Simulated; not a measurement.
## TaSb (built on the sites of a database entry of TaN): vibrational entropy S against temperature, fitted and tested on a withheld row

System: TaSb (built on the sites of a database entry of TaN), 1 Ta and 1 Sb in the cell, space group P-6m2. Cell as run: a = 3.523, b = 3.523, c = 3.733 Å, angles 90.0, 90.0, 120.0°, 2 atoms. From the study “Lattice dynamics of TaSb (built on the sites of a database entry of TaN)”.

Method: DFT LDA, scalar-relativistic, plane waves, norm-conserving pseudopotentials. Settings shared by all rows: cutoff 1142.88 eV, 12×12×10 k-mesh, 3×3×2 q-mesh, Methfessel-Paxton occupations, smearing width 0.15 eV. The program's warnings: eigensolver not converged and phonon interpolation lacks quadrupole term. The q mesh stands for a supercell only 7.5 Å across, so branches between the solved wavevectors are rough. Spin-orbit coupling is left out, which can matter for the heavy elements here. A phonon run warned that its eigensolver left some bands unconverged in a pass. The starting cell was built on a prototype and not taken from a measurement, so the phase need not exist. These are harmonic frequencies at zero temperature: anharmonic shifts, linewidths and thermal expansion are left out.

Harmonic thermodynamic functions per atom, from the density of states. Interpolated from a 3×3×2 q mesh, rough between the solved points.

Computed values, one withheld:

```tsv
temperature (K)	vibrational entropy S (J/mol-atom/K)
0	0.00
50	3.68
100	12.33
200	26.27
300	35.67
400	42.58
500	48.03
600	52.51
700	?
800	59.62
900	62.54
1000	65.15
```

Choose a law, fit it, and give the withheld vibrational entropy S (temperature = 700 K).

**Law.** At high temperature the harmonic entropy is S = 3R [ln(T/θ₀) + 1] + b/T², with kθ₀ the geometric mean of ħω, so S − 3R ln T is a straight line in 1/T² (3R = 24.943 J/(mol K), T in K). Only rows from 300 K up are used. In symbols, S − 3R ln T = c0 + c1 (10⁴/T²), with vibrational entropy S in J/mol-atom/K.

**Fit.** Least squares on 7 rows: the means are 0.0399084 for 10⁴/T² and -106.987 for S − 3R ln T; the sums about the means are Sxx = 0.00797109 and Sxy = 0.0431055. So c1 = Sxy/Sxx = 5.4077 and c0 = -106.987 − c1 × 0.0399084 = -107.203.

```tsv
temperature (K)	10⁴/T²	S − 3R ln T	computed	fit	computed − fit
300	0.11111	-106.6017	35.67	35.670	0.000
400	0.0625	-106.8675	42.58	42.582	-0.002
500	0.04	-106.9835	48.03	48.027	0.003
600	0.027778	-107.0512	52.51	52.508	0.002
800	0.015625	-107.1169	59.62	59.618	0.002
900	0.012346	-107.1349	62.54	62.539	0.001
1000	0.01	-107.1529	65.15	65.154	-0.004
```

The intercept is 3R (1 − ln θ₀), so θ₀ = exp(1 − c0/3R) = 200 K, or 139 cm⁻¹.

**Prediction.** At temperature = 700 K, 10⁴/T² = 0.020408, the fit gives S − 3R ln T = -107.0926, so the law predicts 56.314 J/mol-atom/K. The computed value is 56.31 J/mol-atom/K, within one unit of its last digit of the prediction. The row lies between fitted rows, so this is an interpolation.

Measured cost: 8.7 min on 4 threads of Arm Neoverse V1, shared host (DFPT phonons, LDA, TaSb, 2 atoms, k-mesh 12×12×10, cutoff 1142.9 eV, q-mesh 3×3×2).

[Logs are printed without paths, hosts, clocks, repeated set-up lines and the standing remarks that a program may print on its own settings, such as how far it seeks lower states.]

[Hosts, paths, dates, database ids (printed as entryN), source tags and the programs' standing remarks are cut or masked in the printed files.]
